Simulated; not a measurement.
# CoSi2/Si/NiSi2: the effect of an inserted layer

The clean CoSi2/Si/NiSi2 junction against two with a changed interface. The lower electrode is CoSi2 fluorite(111), the upper one NiSi2 fluorite(111); the barrier is Si diamond(111) (whole bilayers). In the first transport cell, after relaxation, the nearest pair of electrode and barrier is Si–Si at 2.38 Å, along the normal, at the lower face and Si–Si at 2.36 Å, along the normal, at the upper one. Added layers are forced onto the same net, whatever their own spacing. All share a net of side 3.79 Å, which strains the lower electrode by +0.0 %, the upper one by -1.3 % and the barrier by -2.0 %, against typed lattice constants near PBE's. The first steps treat the bulk electrodes alone.

Calculated with an electronic-structure code; PBE DFT, plane waves, PAW files, in the first sound run; inputs show where later runs differ.

### 1. The structure

Symmetry: Fm-3m, No. 225, cubic system. Conventional cell: a = 5.360 Å, b = 5.360 Å, c = 5.360 Å, α = 90.00°, β = 90.00°, γ = 90.00°. Si has 4 Co at 2.32 Å nearest. Nearest to Co lie 8 Si at 2.32 Å. Farther neighbours are not listed.

### 2. The strained electrode, electrode CoSi2 fluorite(111)

The electrode is held to the junction's net and relaxed along the normal; its spacing is used for the ideal lead layers.

The input, input.yaml:

```yaml
crystal:
  lattice:
    - [3.79, 0.0, 0.0]
    - [-1.895, 3.2822362803, 0.0]
    - [0.0, 0.0, 9.283950671]
  atoms:
    - { symbol: Si, position: [0.0, 0.0, 0.0] }
    - { symbol: Co, position: [0.3333333333, 0.6666666667, 0.0833333333] }
    - { symbol: Si, position: [0.6666666667, 0.3333333333, 0.1666666667] }
    - { symbol: Si, position: [0.3333333333, 0.6666666667, 0.3333333333] }
    - { symbol: Co, position: [0.6666666667, 0.3333333333, 0.4166666667] }
    - { symbol: Si, position: [0.0, 0.0, 0.5] }
    - { symbol: Si, position: [0.6666666667, 0.3333333333, 0.6666666667] }
    - { symbol: Co, position: [0.0, 0.0, 0.75] }
    - { symbol: Si, position: [0.3333333333, 0.6666666667, 0.8333333333] }
kpoints:
  mp_grid: { grid: [12, 12, 3] }
scf:
  occupations: { method: fermi_dirac, width: 0.1 }
  max_iter: 150
hamiltonian:
  xc: pbe
relax:
  f_tol: 0.01
  max_steps: 40
  cell: { fix: [a, b, angles] }
```

Started as:

```console
$ dft run input.yaml --threads 8 --pin off --max-ram 24576MiB --backend cpu --events-out ev --progress --plain --runs-dir out
```

Numbers of over 12 decimals in the logs are rounded to 6 here.

What it wrote:

```text
Engine: dft, aarch64-unknown-linux-gnu
Pseudopotentials: kind: paw
Pseudopotential: Si, paw, valence charge 4, recommended cutoff 420 eV (normal), Si.paw
Pseudopotential: Co, paw, valence charge 17, recommended cutoff 420 eV (normal), Co.paw
Functional definition: PBE
  parameter kappa = 0.804
  parameter beta = 0.066725
  exchange = pbe_x(kappa = kappa, mu = beta*pi^2/3)
  correlation = pbe_c(beta = beta)
Crystal: 9 atoms, lattice volume = 115.489 Å³
Basis set: ecut = 420 eV, 2263 PW (Γ), exchange–correlation on 54×54×128 points (8 copies of the dense FFT grid, shifted against one another)
Bands: 47, of which v1, the nominal top of the filled ones, is band 38 counted from 1 (37 counted from 0)
Symmetry: 36 space group operations
Space group: R-3m (ITA 166), of the structure as read, at distance tolerance 4.9e-5 Å
k-points: 50 of 432
Non-local potential: Si, projectors of the file, l = 0: 2, l = 1: 2, l = 2: 2
Non-local potential: Co, projectors of the file, l = 0: 3, l = 1: 2, l = 2: 3, l = 3: 1
PAW form: soft (Blöchl's): semilocal exchange-correlation on the pseudo side does not see the compensation charge
PAW one-centre angular grid: Si, 110 points (default); XC on 64 Gauss nodes
PAW one-centre angular grid: Co, 590 points (default); XC on 64 Gauss nodes
Initial density: superposition of atomic densities (neutral atoms: chi_scale 0, normalization atom), corrected by the library's trained network
Initial wavefunctions: pseudopotential atomic-orbital guess
Functional: x = pbe(κ = 0.804, μ = 0.219515), c = pbe(β = 0.066725)
SCF iter   1: F=—  HF=-19197.599378 eV  |F-HF|=—  |Δ(HF+E_count)|=         —  Δρ=5.15e-3  dr2=3.22e-2  ethr=1.77e-3  ⟨swp⟩=7.3  Hψ=9894  notcnv=0  defer=4
preconditioner: auto → Kerker (q_TF=auto, 2.539 Å⁻¹)  [metal: Δε(μ)=0.034 eV  Ē_g=7.159 eV  σ=0.100 eV  W_gap=0.08  n_scr=36 (ndim 8)  ℏωp=24.7 eV  f_vac=0.003  D(μ)=2.88/eV (n_scr^D=24)]
SCF iter   2: F=—  HF=-19197.598572 eV  |F-HF|=—  |Δ(HF+E_count)|=   8.06e-4  Δρ=3.69e-3  dr2=1.83e-2  ethr=4.30e-5  ⟨swp⟩=1.9  Hψ=3301  notcnv=0  defer=8
SCF iter   3: F=—  HF=-19197.599637 eV  |F-HF|=—  |Δ(HF+E_count)|=   1.06e-3  Δρ=4.97e-3  dr2=1.87e-2  ethr=2.44e-5  ⟨swp⟩=2.0  Hψ=3287  notcnv=0  defer=10
SCF iter   4: F=—  HF=-19197.598288 eV  |F-HF|=—  |Δ(HF+E_count)|=   1.35e-3  Δρ=2.17e-3  dr2=3.88e-3  ethr=2.44e-5  ⟨swp⟩=1.0  Hψ=2295  notcnv=0  defer=10
SCF iter   5: F=—  HF=-19197.598068 eV  |F-HF|=—  |Δ(HF+E_count)|=   2.21e-4  Δρ=9.77e-4  dr2=7.74e-4  ethr=5.17e-6  ⟨swp⟩=1.0  Hψ=2295  notcnv=0  defer=10
SCF iter   6: F=—  HF=-19197.598020 eV  |F-HF|=—  |Δ(HF+E_count)|=   4.76e-5  Δρ=1.71e-4  dr2=2.51e-5  ethr=1.03e-6  ⟨swp⟩=1.9  Hψ=2645  notcnv=0  defer=10
SCF iter   7: F=—  HF=-19197.597964 eV  |F-HF|=—  |Δ(HF+E_count)|=   5.62e-5  Δρ=5.15e-5  dr2=2.43e-6  ethr=3.35e-8  ⟨swp⟩=2.1  Hψ=3270  notcnv=0  defer=10
SCF iter   8: F=-19197.597964 eV  HF=-19197.597964 eV  |F-HF|=5.96e-8  |Δ(HF+E_count)|=   5.16e-8  Δρ=9.22e-6  dr2=6.69e-8  ethr=1.33e-10  ⟨swp⟩=3.4  Hψ=9926  notcnv=0
SCF 1 converged in 8 iterations: F = -19197.597964 eV  dr2 = 6.69e-8
  greatest PAW one-centre occupation: 1.000 electrons in one spin orbital (limit 2), on the Co atom at site 7 (counted from 0), in its partial waves of l = 0
relax step   1: F+E_penalty+E_count = -19197.59796372 eV  Δ(F+E_penalty+E_count) = +0.000e0 eV  max|allowed force component| = 1.347e-2 eV/Å  Δτ_max = 0.0000 Å  P = +0.036 GPa  Ω = 115.489 Å³  fix = [a, b, alpha, beta, gamma]  reactions: a +0.157, b +0.157 GPa  (8 SCF iters, dr2 threshold 1.00e-7 eV, accepted)
Crystal: 9 atoms, lattice volume = 115.427 Å³
Initial density: handed on by an earlier stage of this run
Initial wavefunctions: those handed on with the density
iter 1 solved again at ethr=5.57e-9 eV; its pass at ethr=3.10e-3 eV (dr2=4.18e-6 eV) is discarded
SCF iter   1: F=—  HF=-19197.598145 eV  |F-HF|=—  |Δ(HF+E_count)|=         —  Δρ=9.09e-5  dr2=4.54e-6  ethr=5.57e-9  ⟨swp⟩=3.4  Hψ=11550  notcnv=0
preconditioner: auto → Kerker (q_TF=auto, 2.539 Å⁻¹)  [metal: Δε(μ)=0.028 eV  Ē_g=7.172 eV  σ=0.100 eV  W_gap=0.07  n_scr=36 (ndim 8)  ℏωp=24.7 eV  f_vac=0.000  D(μ)=2.85/eV (n_scr^D=24)]
SCF iter   2: F=—  HF=-19197.598101 eV  |F-HF|=—  |Δ(HF+E_count)|=   4.45e-5  Δρ=4.98e-5  dr2=1.94e-6  ethr=5.57e-9  ⟨swp⟩=1.0  Hψ=2352  notcnv=0
SCF iter   3: F=—  HF=-19197.598100 eV  |F-HF|=—  |Δ(HF+E_count)|=   1.56e-7  Δρ=1.17e-5  dr2=2.02e-7  ethr=2.58e-9  ⟨swp⟩=1.2  Hψ=2604  notcnv=0
iter 4 did not close the SCF: its close was put off for the readings that it lacked (scf_convergence_deferred on its scf_iter line)
SCF iter   4: F=-19197.598100 eV  HF=-19197.598100 eV  |F-HF|=1.69e-8  |Δ(HF+E_count)|=   5.14e-9  Δρ=5.12e-6  dr2=3.76e-8  ethr=2.70e-10  ⟨swp⟩=2.2  Hψ=3470  notcnv=0
iter 5 did not close the SCF: its close was put off for the readings that it lacked (scf_convergence_deferred on its scf_iter line)
SCF iter   5: F=-19197.598100 eV  HF=-19197.598100 eV  |F-HF|=2.38e-9  |Δ(HF+E_count)|=   7.24e-9  Δρ=3.14e-6  dr2=9.49e-9  ethr=5.01e-11  ⟨swp⟩=2.0  Hψ=3325  notcnv=0
SCF iter   6: F=-19197.598100 eV  HF=-19197.598100 eV  |F-HF|=1.06e-10  |Δ(HF+E_count)|=   1.96e-9  Δρ=8.88e-7  dr2=6.34e-10  ethr=1.27e-11  ⟨swp⟩=2.0  Hψ=6814  notcnv=0
SCF 2 converged in 6 iterations: F = -19197.598100 eV  dr2 = 6.34e-10
relax step   2: F+E_penalty+E_count = -19197.59810049 eV  Δ(F+E_penalty+E_count) = -1.368e-4 eV  max|allowed force component| = 9.292e-3 eV/Å  Δτ_max = 0.0008 Å  P = +0.133 GPa  Ω = 115.427 Å³  energy of the carried Pulay correction = +2.742e-5 eV  fix = [a, b, alpha, beta, gamma]  reactions: a +0.232, b +0.232 GPa  (6 SCF iters, dr2 threshold 1.07e-7 eV, accepted)
Crystal: 9 atoms, lattice volume = 115.377 Å³
iter 1 solved again at ethr=8.70e-9 eV; its pass at ethr=3.10e-3 eV (dr2=6.53e-6 eV) is discarded
SCF iter   1: F=—  HF=-19197.598209 eV  |F-HF|=—  |Δ(HF+E_count)|=         —  Δρ=9.63e-5  dr2=6.53e-6  ethr=8.70e-9  ⟨swp⟩=2.7  Hψ=10449  notcnv=0
preconditioner: auto → Kerker (q_TF=auto, 2.539 Å⁻¹)  [metal: Δε(μ)=0.030 eV  Ē_g=7.175 eV  σ=0.100 eV  W_gap=0.07  n_scr=36 (ndim 8)  ℏωp=24.7 eV  f_vac=0.000  D(μ)=2.85/eV (n_scr^D=24)]
SCF iter   2: F=—  HF=-19197.598164 eV  |F-HF|=—  |Δ(HF+E_count)|=   4.49e-5  Δρ=5.52e-5  dr2=2.76e-6  ethr=8.70e-9  ⟨swp⟩=1.0  Hψ=2350  notcnv=0
SCF iter   3: F=—  HF=-19197.598164 eV  |F-HF|=—  |Δ(HF+E_count)|=   3.83e-7  Δρ=1.19e-5  dr2=1.50e-7  ethr=3.68e-9  ⟨swp⟩=2.3  Hψ=3394  notcnv=0
SCF iter   4: F=—  HF=-19197.598164 eV  |F-HF|=—  |Δ(HF+E_count)|=   1.11e-8  Δρ=4.20e-6  dr2=2.94e-8  ethr=2.00e-10  ⟨swp⟩=2.1  Hψ=3562  notcnv=0
iter 5 did not close the SCF: its close was put off for the readings that it lacked (scf_convergence_deferred on its scf_iter line)
SCF iter   5: F=-19197.598164 eV  HF=-19197.598164 eV  |F-HF|=6.04e-10  |Δ(HF+E_count)|=   7.20e-9  Δρ=2.64e-6  dr2=7.13e-9  ethr=3.92e-11  ⟨swp⟩=2.0  Hψ=3267  notcnv=0
SCF iter   6: F=-19197.598164 eV  HF=-19197.598164 eV  |F-HF|=5.46e-11  |Δ(HF+E_count)|=   1.90e-9  Δρ=7.37e-7  dr2=6.00e-10  ethr=9.51e-12  ⟨swp⟩=2.5  Hψ=7713  notcnv=0
SCF 3 converged in 6 iterations: F = -19197.598164 eV  dr2 = 6.00e-10
relax step   3: F+E_penalty+E_count = -19197.59816392 eV  Δ(F+E_penalty+E_count) = -6.342e-5 eV  max|allowed force component| = 1.408e-3 eV/Å  Δτ_max = 0.0011 Å  P = +0.211 GPa  Ω = 115.377 Å³  energy of the carried Pulay correction = +4.952e-5 eV  fix = [a, b, alpha, beta, gamma]  reactions: a +0.308, b +0.308 GPa  (6 SCF iters, dr2 threshold 1.05e-8 eV, accepted)
Initial wavefunctions: pseudopotential atomic-orbital guess (no wavefunctions were taken with the density)
iter 1 solved again at ethr=4.36e-6 eV; its pass at ethr=3.10e-3 eV (dr2=3.27e-3 eV) is discarded
SCF iter   1: F=—  HF=-19197.598165 eV  |F-HF|=—  |Δ(HF+E_count)|=         —  Δρ=4.39e-6  dr2=3.94e-9  ethr=4.36e-6  ⟨swp⟩=2.9  Hψ=14703  notcnv=0
eigensolver tolerance schedule: the retry pair's looser diagonalisation over-reported the residual by 828776.86 of it (diagonalisation noise at an unbounded share of the residual, at the tolerance the schedule requests for it); recorded, not acted on — ethr = c·dr2/N_el stays at c = 1.0e-1
preconditioner: auto → Kerker (q_TF=auto, 2.539 Å⁻¹)  [metal: Δε(μ)=0.029 eV  Ē_g=7.175 eV  σ=0.100 eV  W_gap=0.07  n_scr=36 (ndim 8)  ℏωp=24.7 eV  f_vac=0.000  D(μ)=2.85/eV (n_scr^D=24)]
SCF iter   2: F=—  HF=-19197.598124 eV  |F-HF|=—  |Δ(HF+E_count)|=   4.08e-5  Δρ=1.80e-6  dr2=1.77e-9  ethr=5.26e-12  ⟨swp⟩=4.0  Hψ=6976  notcnv=0
SCF iter   3: F=—  HF=-19197.598124 eV  |F-HF|=—  |Δ(HF+E_count)|=  5.82e-11  Δρ=7.95e-7  dr2=6.14e-10  ethr=2.36e-12  ⟨swp⟩=1.8  Hψ=3859  notcnv=0
SCF iter   4: F=—  HF=-19197.598124 eV  |F-HF|=—  |Δ(HF+E_count)|=  6.18e-11  Δρ=4.36e-7  dr2=1.40e-10  ethr=1.00e-12  ⟨swp⟩=2.4  Hψ=3418  notcnv=0
iter 5 did not close the SCF: its close was put off for the readings that it lacked (scf_convergence_deferred on its scf_iter line)
SCF iter   5: F=-19197.598124 eV  HF=-19197.598124 eV  |F-HF|=1.46e-11  |Δ(HF+E_count)|=  1.46e-11  Δρ=1.54e-7  dr2=3.41e-11  ethr=1.00e-12  ⟨swp⟩=1.0  Hψ=2350  notcnv=0
iter 6 did not close the SCF: its close was put off for the readings that it lacked (scf_convergence_deferred on its scf_iter line)
SCF iter   6: F=-19197.598124 eV  HF=-19197.598124 eV  |F-HF|=3.64e-12  |Δ(HF+E_count)|=  1.09e-11  Δρ=1.02e-7  dr2=8.68e-12  ethr=1.00e-12  ⟨swp⟩=1.0  Hψ=2350  notcnv=0
iter 7 did not close the SCF: its close was put off for the readings that it lacked (scf_convergence_deferred on its scf_iter line)
SCF iter   7: F=-19197.598124 eV  HF=-19197.598124 eV  |F-HF|=3.64e-12  |Δ(HF+E_count)|=  3.64e-12  Δρ=3.74e-8  dr2=1.29e-12  ethr=1.00e-12  ⟨swp⟩=1.0  Hψ=2350  notcnv=0
iter 8 did not close the SCF: its close was put off for the readings that it lacked (scf_convergence_deferred on its scf_iter line)
SCF iter   8: F=-19197.598124 eV  HF=-19197.598124 eV  |F-HF|=3.64e-12  |Δ(HF+E_count)|=    0.00e0  Δρ=1.36e-8  dr2=1.53e-13  ethr=1.00e-12  ⟨swp⟩=1.0  Hψ=2350  notcnv=0
SCF iter   9: F=-19197.598124 eV  HF=-19197.598124 eV  |F-HF|=3.64e-12  |Δ(HF+E_count)|=  3.64e-12  Δρ=3.96e-9  dr2=1.20e-14  ethr=1.00e-12  ⟨swp⟩=1.0  Hψ=4900  notcnv=0
SCF 4 converged in 9 iterations: F = -19197.598124 eV  dr2 = 1.20e-14
relax step   4: F+E_penalty+E_count = -19197.59812448 eV  Δ(F+E_penalty+E_count) = +3.944e-5 eV  max|allowed force component| = 1.412e-3 eV/Å  Δτ_max = 0.0000 Å  P = +0.211 GPa  Ω = 115.377 Å³  fix = [a, b, alpha, beta, gamma]  reactions: a +0.308, b +0.308 GPa  stress off target by 1.65e-2 GPa on what of the cell is left free  SCF on the basis re-selected at this cell (its energy is not comparable with the rows above)  (9 SCF iters)
basis re-selected at this cell: Δ(F+E_penalty+E_count) = +3.944e-5 eV, ΔP = -0.001 GPa vs the last step (what re-selecting the basis moved, of the pressure what is left beyond the Pulay correction that the steps carried, after the strain that the cell walked since its last selection, with what the two solves' SCF thresholds leave and, on support functions, any second-order correction that the steps lacked; it is no m [...]
SCF converged after 9 iterations
Free energy (F): -19197.598124 eV
Harris-Foulkes:  -19197.598124 eV  (|F-HF|=3.64e-12)
Internal energy: -19197.500720 eV  (E = F + TS)
E sigma→0 (E₀):  -19197.549422 eV
Entropy (-TS):   -0.097404 eV (-10.823 meV/atom)
Fermi energy:    12.858933 eV
--- Per-component energies (eV) ---
  E_band       = -853.648271
  E_kinetic    = 1642.316528
  E_local      = -12292.666004  (includes V_loc(G=0)·N_el)
  E_nonlocal   = 1503.684764
  E_hartree    = 5348.254331
  E_xc         = -822.203583
  E_vxc        = -915.638006  (∫ρ·V_xc dr)
  E_paw        = -7624.287515  (= ΣΔE_a)
  E_vpaw       = -1487.854681  (= ΣTr[D̂ρ^β])
  E_aug_tail   = 0.000468  (compensation charges beyond the density's cutoff)
  E_ewald      = -6952.599710
  E_smearing   = -0.097404  (= −TS)
  E_closure    = 0.000000  (closes the sum)
  Σ components = -19197.598124   (vs F -19197.598124, Δ=0.00e0)
--- Forces (eV/Å), atoms counted from 1 ---
  atom   1  Si    -0.00000000     0.00000000     0.00141229
  atom   2  Co    -0.00000000     0.00000000     0.00000000
  atom   3  Si     0.00000000    -0.00000000    -0.00141229
  atom   4  Si     0.00000000     0.00000000     0.00141229
  atom   5  Co     0.00000000     0.00000000    -0.00000000
  atom   6  Si    -0.00000000    -0.00000000    -0.00141229
  atom   7  Si     0.00000000     0.00000000     0.00141229
  atom   8  Co     0.00000000    -0.00000000     0.00000000
  atom   9  Si    -0.00000000    -0.00000000    -0.00141229
  max |Σ_I F_I| component: 4.93e-17 eV/Å
--- Stress (GPa, compression-positive) ---
        0.307721      -0.000000       0.000000
       -0.000000       0.307721       0.000000
        0.000000       0.000000       0.016478
  P = ⅓ Tr σ = 0.2106 GPa (2.106 kbar)
--- Relaxed structure (3 steps of the walk, 3 accepted, 1 SCFs on fresh bases) ---
  F+E_penalty+E_count = -19197.59812448 eV   max|allowed force component| = 1.412e-3 eV/Å   (the final SCF, on the basis selected at the relaxed cell)
  cell:  # Å, volume = 115.3769 Å³
    - [3.790000, 0, 0]
    - [-1.895000, 3.282236, 0]
    - [0, 0, 9.274914]
  atoms:
    - { symbol: Si, position: [0, 0, 0.000203458] }
    - { symbol: Co, position: [0.333333, 0.666667, 0.083333] }
    - { symbol: Si, position: [0.666667, 0.333333, 0.166463] }
    - { symbol: Si, position: [0.333333, 0.666667, 0.333537] }
    - { symbol: Co, position: [0.666667, 0.333333, 0.416667] }
    - { symbol: Si, position: [0, 0, 0.499797] }
    - { symbol: Si, position: [0.666667, 0.333333, 0.666870] }
    - { symbol: Co, position: [0, 0, 0.750000] }
    - { symbol: Si, position: [0.333333, 0.666667, 0.833130] }
```

Elapsed: 6.9 s, on 8 threads of Arm Neoverse V2, shared host; peak memory 0.73 GiB.

This run has no spin polarisation, although Co can carry a moment.

Little changed from the start: no atom moved by 0.005 Å and no cell edge by 0.1 %.

This step gave:

| Quantity | Value |
| --- | --- |
| free energy | -19197.5981 eV |
| Fermi energy | 12.86 eV |
| pressure | 0.2106 GPa |

(Continued in part 2 of 7.)

[Logs are printed without paths, hosts, clocks, repeated set-up lines and the standing remarks that a program may print on its own settings, such as how far it seeks lower states.]

[Hosts, paths, dates, database ids (printed as entryN), source tags and the programs' standing remarks are cut or masked in the printed files.]
